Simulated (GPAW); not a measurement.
**zigzag Fe chain, bond 2.597 A: which magnetic order is lowest**

Aim: find out whether zigzag Fe chain, bond 2.597 A carries moments, and which collinear order costs least.

Program: GPAW 26.7.0. Level of theory: PBE; plane waves with GPAW's PAW setups, scalar-relativistic. Results are calculated unless marked as measured.

**1. The structure**

The cell holds 2 atoms: 2 Fe. Its edges and angles: a = 12.000 Å, b = 12.000 Å, c = 3.116 Å, α = 90.0°, β = 90.0°, γ = 90.0°. model lattice. Vacuum lies along a and b. The structure's axis is c.

**2. Order 1, typed as ferro ++**

The parallel start comes first: it fits the smallest cell, keeps the most symmetry and shows whether parallel moments form.

order1.py

```python
import json
import numpy as np
from ase import Atoms
from ase.parallel import paropen, parprint
from gpaw import GPAW

atoms = Atoms(['Fe', 'Fe'],
    cell=[[12.0, 0.0, 0.0],
         [0.0, 12.0, 0.0],
         [0.0, 0.0, 3.1164]],
    scaled_positions=[[0.41343333, 0.5, 0.0],
         [0.58656667, 0.5, 0.5]],
    pbc=True,
    magmoms=[2.8, 2.8])
atoms.calc = GPAW(mode={'name': 'pw', 'ecut': 550},
    xc='PBE',
    kpts={'size': (1, 1, 10), 'gamma': True},
    occupations={'name': 'fermi-dirac', 'width': 0.1},
    convergence={'density': 1e-05, 'energy': 1e-05},
    maxiter=200,
    symmetry={'tolerance': 1e-4},
    txt='order1.txt')
e = atoms.get_potential_energy(force_consistent=True)
res = {'free_energy': e, 'energy_sigma0': atoms.get_potential_energy(), 'fermi_energy': atoms.calc.get_fermi_level()}
res['moments'] = atoms.get_magnetic_moments().tolist()
res['total'] = atoms.get_magnetic_moment()
parprint('site moments (muB):', np.round(res['moments'], 3))
parprint(f"total moment: {res['total']:.3f} muB")
parprint(f'free energy: {e:.6f} eV')
atoms.calc.write('order1.gpw')
with paropen('results.json', 'w') as f:
    json.dump(res, f)
```

On the command line:

```bash
> OMP_NUM_THREADS=1 python3 order1.py > order1.log
```

Output:

```text
site moments (muB): [3.093 3.093]
total moment: 6.825 muB
free energy: -12.479935 eV

--- order1.txt ---
Input parameters:
  mode=PW(ecut=550),
  convergence={'density': 1e-05, 'energy': 1e-05},
  kpts=MonkhorstPack(size=(1, 1, 10), gamma=True),
  maxiter=200,
  occupations=Occupations(name='fermi-dirac', width=0.1),
  symmetry=Symmetry(tolerance=0.0001),
  xc=XC(name='PBE')

Diagonalizing LCAO Hamiltonian
Converting LCAO to pw mode
        .----------------------------.
       /|                            |
      / |                            |
     /  |                            |
    /   .----------------------------.
   /   /                            /
  /   /               Fe           /
 *   /                            /
 |  /           Fe               /
 | /                            /
 |/                            /
 *----------------------------*

Atoms  # Å, Bohr magnetons
|   | symbol |        x |        y |        z |    initial magnetic moments |
|---|--------|----------|----------|----------|-----------------------------|
| 0 |     Fe | 4.961200 | 6.000000 | 0.000000 | ( 0.0000,  0.0000,  2.8000) |
| 1 |     Fe | 7.038800 | 6.000000 | 1.558200 | ( 0.0000,  0.0000,  2.8000) |

Unit cell  # Å
| periodic |         x |         y |        z |   lengths |    angles |
|----------|-----------|-----------|----------|-----------|-----------|
|      yes | 12.000000 |  0.000000 | 0.000000 | 12.000000 | 90.000000 |
|      yes |  0.000000 | 12.000000 | 0.000000 | 12.000000 | 90.000000 |
|      yes |  0.000000 |  0.000000 | 3.116400 |  3.116400 | 90.000000 |

Number of symmetries: 4

BZ-sampling:
  Number of BZ points: 10
  Number of IBZ points: 6

  Monkhorst-Pack size: [1, 1, 10]
  Monkhorst-Pack shift: [0.0, 0.0, 0.05]

K-points  # in reciprocal-cell coordinates
|   |                                coordinates |     weight |
|---|--------------------------------------------|------------|
| 0 | (  0.00000000,   0.00000000,   0.00000000) | 0.10000000 |
| 1 | (  0.00000000,   0.00000000,   0.10000000) | 0.20000000 |
| 2 | (  0.00000000,   0.00000000,   0.20000000) | 0.20000000 |
| 3 | (  0.00000000,   0.00000000,   0.30000000) | 0.20000000 |
| 4 | (  0.00000000,   0.00000000,   0.40000000) | 0.20000000 |
| 5 | (  0.00000000,   0.00000000,   0.50000000) | 0.10000000 |

Plane wave coefficients: 13236
Cutoff: 550.0 eV

Spin-components: 2 (collinear spins)
Bands:           17
Projectors:      12
Spin-degeneracy: 1
Datatype:        complex128

Parallelization:
  kpt:    1
  domain: 1
  band:   1

Density:
  Valence electrons: 16.0
  Components: 2
  Grid points: [70 70 18]
  Charge: 0.0  # |e|

Potential:
  Grid points: [70 70 18]

species:
  Fe:
    name:    Iron
    Z:       26.0
    valence: 8
    core:    18
    charge:  0.0  # [|e|]
    compensation charges:
      type: gauss
      rc: 0.33  # [Å]
      lmax: 2
    cutoffs:
      filter: 2.06  # [Å]
      core: 2.67  # [Å]
    projectors
    | kind |    occ | energy [eV] | rcut [Å] |
    |------|--------|-------------|----------|
    |   4s |  2.000 |      -5.291 |    1.164 |
    |   4p |  0.000 |      -1.326 |    1.058 |
    |   3d |  6.000 |      -7.505 |    1.058 |
    |    s |        |      21.920 |    1.164 |
    |    p |        |      25.885 |    1.058 |
    |    d |        |      19.706 |    1.058 |

    Using partial waves for Fe as LCAO basis

Reference energy: -69238.909200  # eV

eigensolver:
  PPCG
  Converge bands: occupied
  niter=2

density mixing:
  MSR1-Mixer
  Pratt-step length: 0.05
  Maximum mixing coefficient: 0.75
  Old densities: 10
  SVD Regularization: 0.005
  Good broyden scale: 1.0
  Trust region scale: 1.0
  Backstep threshold: 4.0
  History deletion threshold: 6.0
  Fourier metric: weight=20.0, sigma=0.015

occupation numbers:
  Fermi-Dirac:
    width: 0.1000  # eV

poisson solver:
  ecut: 4400.0  # eV

xc functional:
  name: PBE with 2 nearest neighbor stencil

convergence criteria:
- Maximum integral of absolute [dens]ity change: 1e-05 electrons / valence electron
- Maximum [total energy] change in last 3 cyles: 1e-05 eV / valence electron
- Maximum integral of absolute [eigenst]ate change: 4e-08 eV^2 / valence electron
maximum number of iterations: 200

SCF iterations
|iter     |      energy | eigst |  dens |  magmom |
|---------|-------------|-------|-------|---------|
|iter:   1|       0s |  -13.938240 | -0.04 |       |  +5.6099|
|iter:   2|       4s |  -13.227551 | -1.32 | -0.63 |  +5.6177|
|iter:   3|       7s |  -12.316232 | -0.25 | -0.68 |  +5.7241|
|iter:   4|      11s |  -12.267718 | -1.00 | -0.83 |  +6.0281|
|iter:   5|      14s |  -14.152675 | -1.05 | -1.02 |  +6.3290|
|iter:   6|      17s |  -12.372513 | -1.19 | -0.39 |  +6.3471|
|iter:   7|      21s |  -12.432100 | -1.91 | -1.11 |  +6.7265|
|iter:   8|      24s |  -12.412262 | -2.47 | -1.18 |  +6.7038|
|iter:   9|      28s |  -12.420680 | -3.07 | -1.69 |  +6.7830|
|iter:  10|      31s |  -12.425861 | -3.23 | -1.91 |  +6.8181|
|iter:  11|      34s |  -12.426749 | -3.98 | -2.42 |  +6.8252|
|iter:  12|      37s |  -12.427016 | -4.76 | -2.63 |  +6.8251|
|iter:  13|      40s |  -12.427106 | -5.35 | -3.09 |  +6.8251|
|iter:  14|      42s |  -12.427140c| -5.89 | -3.37 |  +6.8255|
|iter:  15|      45s |  -12.427138c| -6.57 | -3.70 |  +6.8251|
|iter:  16|      48s |  -12.427151c| -6.74 | -4.07 |  +6.8252|
|iter:  17|      50s |  -12.427149c| -7.58c| -4.36 |  +6.8251|
|iter:  18|      52s |  -12.427149c| -7.85c| -4.83 |  +6.8251|
|iter:  19|      53s |  -12.427148c| -8.19c| -5.03c|  +6.8251|

Converged in 19 steps
Energy contributions relative to reference atoms: (reference = -69238.909200)

Energy contributions:
  Kinetic:          20.414313
  Coulomb:         -16.882327
  Zero:             -0.082634
  External:          0.000000
  Xc:              -15.823713
  Entropy:          -0.105573
  Spinorbit:         0.000000
  ----------------------------
  Free energy:     -12.479935
  Extrapolated:    -12.427148

dipole moment: (-0.000118, -0.000118, -7.514751)  # |e|*Ang

Total magnetic moment: (0.000000, 0.000000, 6.825065)

Local magnetic moments
|        x |        y |        z |
|----------|----------|----------|
| 0.000000 | 0.000000 | 3.093473 |  # Fe   0
| 0.000000 | 0.000000 | 3.093472 |  # Fe   1

Fermi level: -2.842
Eigenvalues  # (at kpt = [0.000, 0.000, 0.000])
| band index |      eig [eV] | occ [0-1] |      eig [eV] | occ [0-1] |
|------------|---------------|-----------|---------------|-----------|
|          0 |        -7.176 |     1.000 |        -6.573 |     1.000 |
|          1 |        -6.480 |     1.000 |        -4.280 |     1.000 |
|          2 |        -5.961 |     1.000 |        -3.450 |     0.998 |
|          3 |        -5.893 |     1.000 |        -3.089 |     0.922 |
|          4 |        -5.680 |     1.000 |        -2.869 |     0.566 |
|          5 |        -5.615 |     1.000 |        -2.471 |     0.024 |
|          6 |        -5.379 |     1.000 |        -2.379 |     0.010 |
|          7 |        -5.345 |     1.000 |        -2.364 |     0.008 |
|          8 |        -5.267 |     1.000 |        -2.092 |     0.001 |
|          9 |        -5.094 |     1.000 |        -2.082 |     0.001 |
|         10 |        -4.477 |     1.000 |        -2.077 |     0.000 |
|         11 |        -4.000 |     1.000 |        -1.510 |     0.000 |
|         12 |        -2.042 |     0.000 |        -1.491 |     0.000 |
|         13 |        -1.220 |     0.000 |        -0.605 |     0.000 |
|         14 |         0.235 |     0.000 |         0.697 |     0.000 |
|         15 |         0.566 |     0.000 |         0.913 |     0.000 |
|         16 |         1.258 |     0.000 |         1.481 |     0.000 |

No gap
No difference between direct/indirect transitions
```

The job ended after 60 s (1 MPI rank of Intel Xeon 6975P-C (Granite Rapids), shared host; peak memory 0.41 GiB).

Numbers from this step:

- magnetization: 6.825 μB
- final state: ferromagnetic
- largest moment: 3.093 μB

After 19 cycles the largest moment stands at 3.09 μB.

**3. Run 2 (antiferro +-)**

An opposed order shows whether the pairs that it reverses prefer unlike signs.

order2.py is the script of step 2 with these lines changed:

```diff
@@ -13,3 +13,3 @@
     pbc=True,
-    magmoms=[2.8, 2.8])
+    magmoms=[2.8, -2.8])
 atoms.calc = GPAW(mode={'name': 'pw', 'ecut': 550},
@@ -21,3 +21,3 @@
     symmetry={'tolerance': 1e-4},
-    txt='order1.txt')
+    txt='order2.txt')
 e = atoms.get_potential_energy(force_consistent=True)
@@ -29,3 +29,3 @@
 parprint(f'free energy: {e:.6f} eV')
-atoms.calc.write('order1.gpw')
+atoms.calc.write('order2.gpw')
 with paropen('results.json', 'w') as f:
```

On the command line:

```bash
> OMP_NUM_THREADS=1 python3 order2.py > order2.log
```

Output:

```text
site moments (muB): [ 3.015 -3.015]
total moment: 0.000 muB
free energy: -11.710467 eV

--- order2.txt ---
Input parameters:
  mode=PW(ecut=550),
  convergence={'density': 1e-05, 'energy': 1e-05},
  kpts=MonkhorstPack(size=(1, 1, 10), gamma=True),
  maxiter=200,
  occupations=Occupations(name='fermi-dirac', width=0.1),
  symmetry=Symmetry(tolerance=0.0001),
  xc=XC(name='PBE')

Diagonalizing LCAO Hamiltonian
Converting LCAO to pw mode
        .----------------------------.
       /|                            |
      / |                            |
     /  |                            |
    /   .----------------------------.
   /   /                            /
  /   /               Fe           /
 *   /                            /
 |  /           Fe               /
 | /                            /
 |/                            /
 *----------------------------*

Atoms  # Å, Bohr magnetons
|   | symbol |        x |        y |        z |    initial magnetic moments |
|---|--------|----------|----------|----------|-----------------------------|
| 0 |     Fe | 4.961200 | 6.000000 | 0.000000 | ( 0.0000,  0.0000,  2.8000) |
| 1 |     Fe | 7.038800 | 6.000000 | 1.558200 | ( 0.0000,  0.0000, -2.8000) |

Unit cell  # Å
| periodic |         x |         y |        z |   lengths |    angles |
|----------|-----------|-----------|----------|-----------|-----------|
|      yes | 12.000000 |  0.000000 | 0.000000 | 12.000000 | 90.000000 |
|      yes |  0.000000 | 12.000000 | 0.000000 | 12.000000 | 90.000000 |
|      yes |  0.000000 |  0.000000 | 3.116400 |  3.116400 | 90.000000 |

Number of symmetries: 4

BZ-sampling:
  Number of BZ points: 10
  Number of IBZ points: 6

  Monkhorst-Pack size: [1, 1, 10]
  Monkhorst-Pack shift: [0.0, 0.0, 0.05]

Plane wave coefficients: 13236
Cutoff: 550.0 eV

Spin-components: 2 (collinear spins)
Bands:           14
Projectors:      12
Spin-degeneracy: 1
Datatype:        complex128

Parallelization:
  kpt:    1
  domain: 1
  band:   1

Density:
  Valence electrons: 16.0
  Components: 2
  Grid points: [70 70 18]
  Charge: 0.0  # |e|

Potential:
  Grid points: [70 70 18]

[... setups left out ...]
Reference energy: -69238.909200  # eV

eigensolver:
  PPCG
  Converge bands: occupied
  niter=2

density mixing:
  MSR1-Mixer
  Pratt-step length: 0.05
  Maximum mixing coefficient: 0.75
  Old densities: 10
  SVD Regularization: 0.005
  Good broyden scale: 1.0
  Trust region scale: 1.0
  Backstep threshold: 4.0
  History deletion threshold: 6.0
  Fourier metric: weight=20.0, sigma=0.015

occupation numbers:
  Fermi-Dirac:
    width: 0.1000  # eV

poisson solver:
  ecut: 4400.0  # eV

xc functional:
  name: PBE with 2 nearest neighbor stencil

convergence criteria:
- Maximum integral of absolute [dens]ity change: 1e-05 electrons / valence electron
- Maximum [total energy] change in last 3 cyles: 1e-05 eV / valence electron
- Maximum integral of absolute [eigenst]ate change: 4e-08 eV^2 / valence electron
maximum number of iterations: 200

SCF iterations
|iter     |      energy | eigst |  dens |  magmom |
|---------|-------------|-------|-------|---------|
|iter:   1|       0s |  -13.003040 | -0.26 |       |  +0.0000|
|iter:   2|       3s |  -12.267160 | -1.30 | -0.64 |  +0.0000|
|iter:   3|       6s |  -11.395363 | -0.28 | -0.72 |  -0.0000|
|iter:   4|       8s |  -11.361909 | -1.05 | -0.93 |  -0.0000|
|iter:   5|      11s |  -11.519927 | -1.61 | -1.17 |  +0.0000|
|iter:   6|      13s |  -11.573928 | -1.53 | -1.31 |  -0.0000|
|iter:   7|      15s |  -11.572638 | -2.60 | -1.71 |  +0.0000|
|iter:   8|      18s |  -11.579532 | -3.23 | -2.08 |  -0.0018|
|iter:   9|      20s |  -11.580485 | -3.62 | -1.89 |  +0.0027|
|iter:  10|      24s |  -11.579529 | -3.96 | -1.73 |  -0.0000|
|iter:  11|      28s |  -11.579969 | -4.84 | -2.56 |  +0.0001|
|iter:  12|      31s |  -11.580432 | -4.66 | -2.73 |  +0.0001|
|iter:  13|      35s |  -11.580610 | -5.10 | -3.09 |  +0.0000|
|iter:  14|      38s |  -11.580634 | -5.03 | -3.22 |  -0.0000|
|iter:  15|      41s |  -11.580611c| -5.98 | -3.53 |  -0.0000|
|iter:  16|      44s |  -11.580559c| -5.87 | -3.61 |  -0.0000|
|iter:  17|      46s |  -11.580421 | -5.73 | -3.39 |  +0.0000|
|iter:  18|      49s |  -11.580349 | -5.88 | -3.58 |  +0.0000|
|iter:  19|      51s |  -11.580341c| -6.54 | -3.98 |  +0.0000|
|iter:  20|      54s |  -11.580346c| -7.54c| -4.29 |  +0.0000|
|iter:  21|      56s |  -11.580343c| -7.86c| -4.41 |  +0.0000|
|iter:  22|      57s |  -11.580333c| -7.53c| -4.66 |  -0.0000|
|iter:  23|      59s |  -11.580334c| -7.91c| -5.13c|  +0.0000|

Converged in 23 steps
Energy contributions relative to reference atoms: (reference = -69238.909200)

Energy contributions:
  Kinetic:          23.262715
  Coulomb:         -19.126952
  Zero:             -0.094240
  External:          0.000000
  Xc:              -15.491725
  Entropy:          -0.260265
  Spinorbit:         0.000000
  ----------------------------
  Free energy:     -11.710467
  Extrapolated:    -11.580334

dipole moment: (-0.000118, -0.000118, -7.518637)  # |e|*Ang

Total magnetic moment: (0.000000, 0.000000, 0.000001)

Local magnetic moments
|        x |        y |         z |
|----------|----------|-----------|
| 0.000000 | 0.000000 |  3.014891 |  # Fe   0
| 0.000000 | 0.000000 | -3.014890 |  # Fe   1

Fermi level: -2.969
Eigenvalues  # (at kpt = [0.000, 0.000, 0.000])
| band index |      eig [eV] | occ [0-1] |      eig [eV] | occ [0-1] |
|------------|---------------|-----------|---------------|-----------|
|          0 |        -7.119 |     1.000 |        -7.119 |     1.000 |
|          1 |        -6.232 |     1.000 |        -6.232 |     1.000 |
|          2 |        -5.925 |     1.000 |        -5.925 |     1.000 |
|          3 |        -5.728 |     1.000 |        -5.728 |     1.000 |
|          4 |        -5.474 |     1.000 |        -5.474 |     1.000 |
|          5 |        -5.190 |     1.000 |        -5.190 |     1.000 |
|          6 |        -3.856 |     1.000 |        -3.856 |     1.000 |
|          7 |        -3.171 |     0.883 |        -3.171 |     0.883 |
|          8 |        -2.563 |     0.017 |        -2.563 |     0.017 |
|          9 |        -2.557 |     0.016 |        -2.557 |     0.016 |
|         10 |        -2.420 |     0.004 |        -2.420 |     0.004 |
|         11 |        -2.381 |     0.003 |        -2.381 |     0.003 |
|         12 |        -1.815 |     0.000 |        -1.815 |     0.000 |
|         13 |        -0.994 |     0.000 |        -0.994 |     0.000 |

Gap: 0.119 eV
Transition (v -> c):
  (s=1, k=2, n=7, [0.00, 0.00, 0.20]) -> (s=0, k=2, n=8, [0.00, 0.00, 0.20])
No difference between direct/indirect transitions
```

Run time: 65 s. Hardware: 1 MPI rank; peak memory 0.4 GiB.

Numbers from this step:

```yaml
magnetization: 0 μB
final_state: antiferromagnetic
largest_moment: 3.015 μB
```

It lies 385 meV a seeded atom over the first start, and its largest moment is 3.01 μB against 3.09 μB.

(Part 1 of 2 ends here.)

[Logs and program files are shortened in this print: banners, set-up blocks, solver, clock and traceback lines can be left out without a mark of their own.]

[Logs are printed without paths, hosts, clocks, repeated set-up lines and the standing remarks that a program may print on its own settings, such as how far it seeks lower states.]

[Hosts, paths, dates, database ids (printed as entryN), source tags and the programs' standing remarks are cut or masked in the printed files.]

[Where a cell is said to come from a database of computed structures, the database is the Materials Project.]
